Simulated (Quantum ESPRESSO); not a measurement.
# Band extrema and thermoelectric coefficients of NaGeI3 (invented, perovskite type), part 3 of 5

How do electrons and holes move in NaGeI3 (invented, perovskite type)? Find the band edges, their curvature and the transport coefficients against doping.

Quantum ESPRESSO 7.5; DFT PBE, scalar-relativistic, plane waves, GBRV ultrasoft pseudopotentials.

So far, gap on the ground-state mesh (eV): step 2 (a first look on a coarse mesh) 0.352; step 3 (relaxation) 0.447. The relaxed cell has a = 5.901 Å (conventional setting).

## (4) Ground state

The self-consistent density of the unstrained cell, on which its band runs build.

Input file scf.in:

```
&CONTROL
  calculation = 'scf'
  prefix      = 'x'
  outdir      = './tmp'
  pseudo_dir  = './pseudo'
  tprnfor     = .true.
  tstress     = .true.
/
&SYSTEM
  ibrav       = 0
  nat         = 5
  ntyp        = 3
  ecutwfc     = 45.0
  ecutrho     = 270.0
  occupations = 'fixed'
  nbnd        = 24
/
&ELECTRONS
  conv_thr         = 1.0d-12
  mixing_beta      = 0.7
  electron_maxstep = 100
/
ATOMIC_SPECIES
 Na     22.9898  Na.upf
 Ge     72.6300  Ge.upf
 I     126.9045  I.upf
CELL_PARAMETERS angstrom
     5.901101330    0.000000000    0.000000000
     0.000000000    5.901101330    0.000000000
     0.000000000    0.000000000    5.901101330
ATOMIC_POSITIONS crystal
 Na     0.000000000   0.000000000   0.000000000
 Ge     0.500000000   0.500000000   0.500000000
 I      0.500000000   0.500000000   0.000000000
 I      0.500000000   0.000000000   0.500000000
 I      0.000000000   0.500000000   0.500000000
K_POINTS automatic
 6 6 6 0 0 0
```

Command:

```console
> OMP_NUM_THREADS=1 mpirun -n 4 pw.x -nk 4 -in scf.in > scf.out
```

Log:

```text
[banner, memory and clock lines left out]
Program PWSCF v.7.5

     Message from routine setup:
     using ibrav=0 with symmetry is DISCOURAGED, use correct ibrav instead

     G-vector sticks info

     bravais-lattice index     =            0
     lattice parameter (alat)  =      11.1515  a.u.
     unit-cell volume          =    1386.7425 (a.u.)^3
     number of atoms/cell      =            5
     number of atomic types    =            3
     number of electrons       =        44.00
     number of Kohn-Sham states=           24
     kinetic-energy cutoff     =      45.0000  Ry
     charge density cutoff     =     270.0000  Ry
     scf convergence threshold =      1.0E-12
     mixing beta               =       0.7000
     number of iterations used =            8  plain     mixing
     Exchange-correlation= SLA  PW   PBE  PBE
                           (   1   4   3   4   0   0   0)

     celldm(1)=  11.151465  celldm(2)=   0.000000  celldm(3)=   0.000000
     celldm(4)=   0.000000  celldm(5)=   0.000000  celldm(6)=   0.000000

     crystal axes: (cart. coord. in units of alat)
               a(1) = (   1.000000   0.000000   0.000000 )
               a(2) = (   0.000000   1.000000   0.000000 )
               a(3) = (   0.000000   0.000000   1.000000 )

     reciprocal axes: (cart. coord. in units 2 pi/alat)
               b(1) = (  1.000000  0.000000  0.000000 )
               b(2) = (  0.000000  1.000000  0.000000 )
               b(3) = (  0.000000  0.000000  1.000000 )

     PseudoPot. # 1 for Na read from file:
     ./pseudo/Na.upf
     Pseudo is Ultrasoft, Zval =  9.0
     Using radial grid of  819 points,  5 beta functions with:
                l(1) =   0
                l(2) =   0
                l(3) =   1
                l(4) =   1
                l(5) =   2
     Q(r) pseudized with  8 coefficients,  rinner =    1.250   1.250   1.250
                                                       1.250   1.250

     PseudoPot. # 2 for Ge read from file:
     ./pseudo/Ge.upf
     Pseudo is Ultrasoft + core correction, Zval = 14.0
     Using radial grid of  873 points,  6 beta functions with:
                l(1) =   0
                l(2) =   0
                l(3) =   1
                l(4) =   1
                l(5) =   2
                l(6) =   2
     Q(r) pseudized with  8 coefficients,  rinner =    1.400   1.400   1.400
                                                       1.400   1.400

     PseudoPot. # 3 for I  read from file:
     ./pseudo/I.upf
     Pseudo is Ultrasoft + core correction, Zval =  7.0
     Using radial grid of  893 points,  6 beta functions with:
                l(1) =   0
                l(2) =   0
                l(3) =   1
                l(4) =   1
                l(5) =   2
                l(6) =   2
     Q(r) pseudized with  8 coefficients,  rinner =    1.500   1.500   1.500
                                                       1.500   1.500

     atomic species   valence    mass     pseudopotential
     Na                9.00    22.98980     Na( 1.00)
     Ge               14.00    72.63000     Ge( 1.00)
     I                 7.00   126.90450     I ( 1.00)

     48 Sym. Ops., with inversion, found

   Cartesian axes

     site n.     atom                  positions (alat units)
         1        Na     tau(   1) = (   0.0000000   0.0000000   0.0000000  )
         2        Ge     tau(   2) = (   0.5000000   0.5000000   0.5000000  )
         3        I      tau(   3) = (   0.5000000   0.5000000   0.0000000  )
         4        I      tau(   4) = (   0.5000000   0.0000000   0.5000000  )
         5        I      tau(   5) = (   0.0000000   0.5000000   0.5000000  )

     number of k points=    20
                       cart. coord. in units 2pi/alat
        k(    1) = (   0.0000000   0.0000000   0.0000000), wk =   0.0092593
        k(    2) = (   0.0000000   0.0000000   0.1666667), wk =   0.0555556
        k(    3) = (   0.0000000   0.0000000   0.3333333), wk =   0.0555556
        k(    4) = (   0.0000000   0.0000000  -0.5000000), wk =   0.0277778
        k(    5) = (   0.0000000   0.1666667   0.1666667), wk =   0.1111111
        k(    6) = (   0.0000000   0.1666667   0.3333333), wk =   0.2222222
        k(    7) = (   0.0000000   0.1666667  -0.5000000), wk =   0.1111111
        k(    8) = (   0.0000000   0.3333333   0.3333333), wk =   0.1111111
        k(    9) = (   0.0000000   0.3333333  -0.5000000), wk =   0.1111111
        k(   10) = (   0.0000000  -0.5000000  -0.5000000), wk =   0.0277778
        k(   11) = (   0.1666667   0.1666667   0.1666667), wk =   0.0740741
        k(   12) = (   0.1666667   0.1666667   0.3333333), wk =   0.2222222
        k(   13) = (   0.1666667   0.1666667  -0.5000000), wk =   0.1111111
        k(   14) = (   0.1666667   0.3333333   0.3333333), wk =   0.2222222
        k(   15) = (   0.1666667   0.3333333  -0.5000000), wk =   0.2222222
        k(   16) = (   0.1666667  -0.5000000  -0.5000000), wk =   0.0555556
        k(   17) = (   0.3333333   0.3333333   0.3333333), wk =   0.0740741
        k(   18) = (   0.3333333   0.3333333  -0.5000000), wk =   0.1111111
        k(   19) = (   0.3333333  -0.5000000  -0.5000000), wk =   0.0555556
        k(   20) = (  -0.5000000  -0.5000000  -0.5000000), wk =   0.0092593

     Dense  grid:   103959 G-vectors     FFT dimensions: (  60,  60,  60)

     Smooth grid:    56619 G-vectors     FFT dimensions: (  48,  48,  48)

     Check: negative core charge=   -0.000002

     Initial potential from superposition of free atoms

     starting charge      43.9925, renormalised to      44.0000
     Starting wfcs are   26 randomized atomic wfcs

     per-process dynamical memory:    80.7 Mb

     Self-consistent Calculation

     iteration #  1     ecut=    45.00 Ry     beta= 0.70
     Davidson diagonalization with overlap
     ethr =  1.00E-02,  avg # of iterations =  2.0

     Threshold (ethr) on eigenvalues was too large:
     Diagonalizing with lowered threshold

     Davidson diagonalization with overlap
     ethr =  2.19E-04,  avg # of iterations =  2.2

     total energy              =    -506.12489872 Ry
     estimated scf accuracy    <       0.08648964 Ry

     iteration #  2     ecut=    45.00 Ry     beta= 0.70
     Davidson diagonalization with overlap
     ethr =  1.97E-04,  avg # of iterations =  2.1

     total energy              =    -506.14427825 Ry
     estimated scf accuracy    <       0.02434201 Ry

     iteration #  3     ecut=    45.00 Ry     beta= 0.70
     Davidson diagonalization with overlap
     ethr =  5.53E-05,  avg # of iterations =  2.8

     total energy              =    -506.15004831 Ry
     estimated scf accuracy    <       0.00090173 Ry

     iteration #  4     ecut=    45.00 Ry     beta= 0.70
     Davidson diagonalization with overlap
     c_bands:  1 eigenvalues not converged
     ethr =  2.05E-06,  avg # of iterations =  5.8

     total energy              =    -506.15026210 Ry
     estimated scf accuracy    <       0.00006114 Ry

     iteration #  5     ecut=    45.00 Ry     beta= 0.70
     Davidson diagonalization with overlap
     ethr =  1.39E-07,  avg # of iterations =  4.2

     total energy              =    -506.15028433 Ry
     estimated scf accuracy    <       0.00000319 Ry

     iteration #  6     ecut=    45.00 Ry     beta= 0.70
     Davidson diagonalization with overlap
     ethr =  7.24E-09,  avg # of iterations =  4.6

     total energy              =    -506.15028625 Ry
     estimated scf accuracy    <       0.00000008 Ry

     iteration #  7     ecut=    45.00 Ry     beta= 0.70
     Davidson diagonalization with overlap
     ethr =  1.88E-10,  avg # of iterations =  6.3

     total energy              =    -506.15028640 Ry
     estimated scf accuracy    <       0.00000004 Ry

     iteration #  8     ecut=    45.00 Ry     beta= 0.70
     Davidson diagonalization with overlap
     ethr =  8.06E-11,  avg # of iterations =  2.5

     total energy              =    -506.15028641 Ry
     estimated scf accuracy    <          5.2E-10 Ry

     iteration #  9     ecut=    45.00 Ry     beta= 0.70
     Davidson diagonalization with overlap
     ethr =  1.19E-12,  avg # of iterations =  6.0

     total energy              =    -506.15028641 Ry
     estimated scf accuracy    <          3.1E-11 Ry

     iteration # 10     ecut=    45.00 Ry     beta= 0.70
     Davidson diagonalization with overlap
     ethr =  1.00E-13,  avg # of iterations =  3.6

     total energy              =    -506.15028641 Ry
     estimated scf accuracy    <          6.3E-12 Ry

     iteration # 11     ecut=    45.00 Ry     beta= 0.70
     Davidson diagonalization with overlap
     ethr =  1.00E-13,  avg # of iterations =  1.9

     End of self-consistent calculation

          k = 0.0000 0.0000 0.0000 (  7075 PWs)   bands (ev):

   -50.4767 -22.3747 -22.3747 -22.3747 -22.0444 -22.0444 -22.0354 -22.0354
   -22.0354 -10.0310  -8.9596  -8.9596  -3.7295  -1.5051  -1.5051  -1.5051
     1.3593   1.3593   1.3593   1.4765   1.4765   1.4765   4.5584   7.6882

          k = 0.0000 0.0000 0.1667 (  7052 PWs)   bands (ev):

   -50.4767 -22.3747 -22.3746 -22.3746 -22.0444 -22.0444 -22.0355 -22.0355
   -22.0354  -9.9785  -9.0182  -8.9583  -4.0066  -1.4643  -1.4643  -0.9639
     1.2747   1.2747   1.3083   1.4016   1.4448   1.4448   4.8466   7.1228

          k = 0.0000 0.0000 0.3333 (  7076 PWs)   bands (ev):

   -50.4767 -22.3747 -22.3746 -22.3746 -22.0444 -22.0443 -22.0355 -22.0355
   -22.0354  -9.8456  -9.1648  -8.9557  -4.3830  -1.3749  -1.3749  -0.0144
     1.0492   1.0492   1.2113   1.4422   1.4422   1.4652   5.1663   5.6972

          k = 0.0000 0.0000-0.5000 (  7032 PWs)   bands (ev):

   -50.4767 -22.3747 -22.3746 -22.3746 -22.0444 -22.0443 -22.0355 -22.0355
   -22.0354  -9.7490  -9.2688  -8.9544  -4.5269  -1.3252  -1.3252   0.3361
     0.9316   0.9316   1.1651   1.4459   1.4459   1.8955   4.1706   6.2773

          k = 0.0000 0.1667 0.1667 (  7055 PWs)   bands (ev):

   -50.4767 -22.3747 -22.3747 -22.3746 -22.0444 -22.0444 -22.0355 -22.0355
   -22.0354  -9.9264  -9.0399  -8.9894  -4.2577  -1.4231  -1.0820  -0.7944
     0.9694   1.2509   1.3538   1.3546   1.3816   1.5577   5.0844   7.0400

          k = 0.0000 0.1667 0.3333 (  7062 PWs)   bands (ev):

   -50.4767 -22.3747 -22.3747 -22.3746 -22.0444 -22.0443 -22.0355 -22.0355
[...]
k = 0.0000 0.1667-0.5000 (  7064 PWs)   bands (ev):

[...]
k = 0.0000 0.3333 0.3333 (  7067 PWs)   bands (ev):

[...]
k = 0.0000 0.3333-0.5000 (  7078 PWs)   bands (ev):

[...]
k = 0.0000-0.5000-0.5000 (  7120 PWs)   bands (ev):

[...]
k = 0.1667 0.1667 0.1667 (  7055 PWs)   bands (ev):

[...]
k = 0.1667 0.1667 0.3333 (  7063 PWs)   bands (ev):

[...]
k = 0.1667 0.1667-0.5000 (  7102 PWs)   bands (ev):

[...]
k = 0.1667 0.3333 0.3333 (  7062 PWs)   bands (ev):

[...]
k = 0.1667 0.3333-0.5000 (  7082 PWs)   bands (ev):

[...]
k = 0.1667-0.5000-0.5000 (  7084 PWs)   bands (ev):

[...]
k = 0.3333 0.3333 0.3333 (  7091 PWs)   bands (ev):

[...]
k = 0.3333 0.3333-0.5000 (  7068 PWs)   bands (ev):

[...]
-22.0355  -9.3982  -9.2547  -9.1811  -5.7328  -0.0310   0.0684   0.0864
     0.2648   0.7599   1.8098   1.8790   1.9988   2.2472   3.8771   4.9292

          k = 0.3333-0.5000-0.5000 (  7060 PWs)   bands (ev):

   -50.4767 -22.3747 -22.3747 -22.3747 -22.0443 -22.0442 -22.0355 -22.0355
   -22.0355  -9.2926  -9.2524  -9.2524  -5.8999  -0.0982   0.0393   0.0393
     0.4688   1.1989   1.8988   1.8988   2.1245   2.7045   3.7610   3.7610

          k =-0.5000-0.5000-0.5000 (  7088 PWs)   bands (ev):

   -50.4767 -22.3747 -22.3747 -22.3747 -22.0442 -22.0442 -22.0356 -22.0356
   -22.0356  -9.2502  -9.2502  -9.2502  -6.0764  -0.0764  -0.0764  -0.0764
     1.2022   1.2022   2.1276   2.1276   2.1276   3.1730   3.6204   3.6204

     highest occupied, lowest unoccupied level (ev):     3.1730    3.6204

!    total energy              =    -506.15028641 Ry
     estimated scf accuracy    <          8.6E-13 Ry

     The total energy is the sum of the following terms:
     one-electron contribution =    -284.04552807 Ry
     hartree contribution      =     161.80248784 Ry
     xc contribution           =    -217.74391225 Ry
     ewald contribution        =    -166.16333393 Ry

     convergence has been achieved in  11 iterations

     Forces acting on atoms (cartesian axes, Ry/au):

     atom    1 type  1   force =     0.00000000    0.00000000    0.00000000
     atom    2 type  2   force =     0.00000000    0.00000000    0.00000000
     atom    3 type  3   force =     0.00000000    0.00000000    0.00000000
     atom    4 type  3   force =     0.00000000    0.00000000    0.00000000
     atom    5 type  3   force =     0.00000000    0.00000000    0.00000000

     Total force =     0.000000     Total SCF correction =     0.000000

     Computing stress (Cartesian axis) and pressure

          total   stress  (Ry/bohr**3)                   (kbar)     P=        0.01
   0.00000004   0.00000000   0.00000000            0.01        0.00        0.00
   0.00000000   0.00000004   0.00000000            0.00        0.01        0.00
   0.00000000   0.00000000   0.00000004            0.00        0.00        0.01

     XML data file, charge density, pseudopotentials, collected wavefunctions
```

The job ended after 24 s (4 MPI ranks of Arm Neoverse V2, shared host; peak memory 0.2 GiB; 96 s of CPU time).

At this level the gap is 0.45 eV on the k-mesh of the self-consistent run, which can miss the band edges.

[end of part 3 of 5]

[Launcher and loader lines and one remark on files are left out of these logs.]

[Logs are printed without paths, hosts, clocks, repeated set-up lines and the standing remarks that a program may print on its own settings, such as how far it seeks lower states.]

[Hosts, paths, dates, database ids (printed as entryN), source tags and the programs' standing remarks are cut or masked in the printed files.]
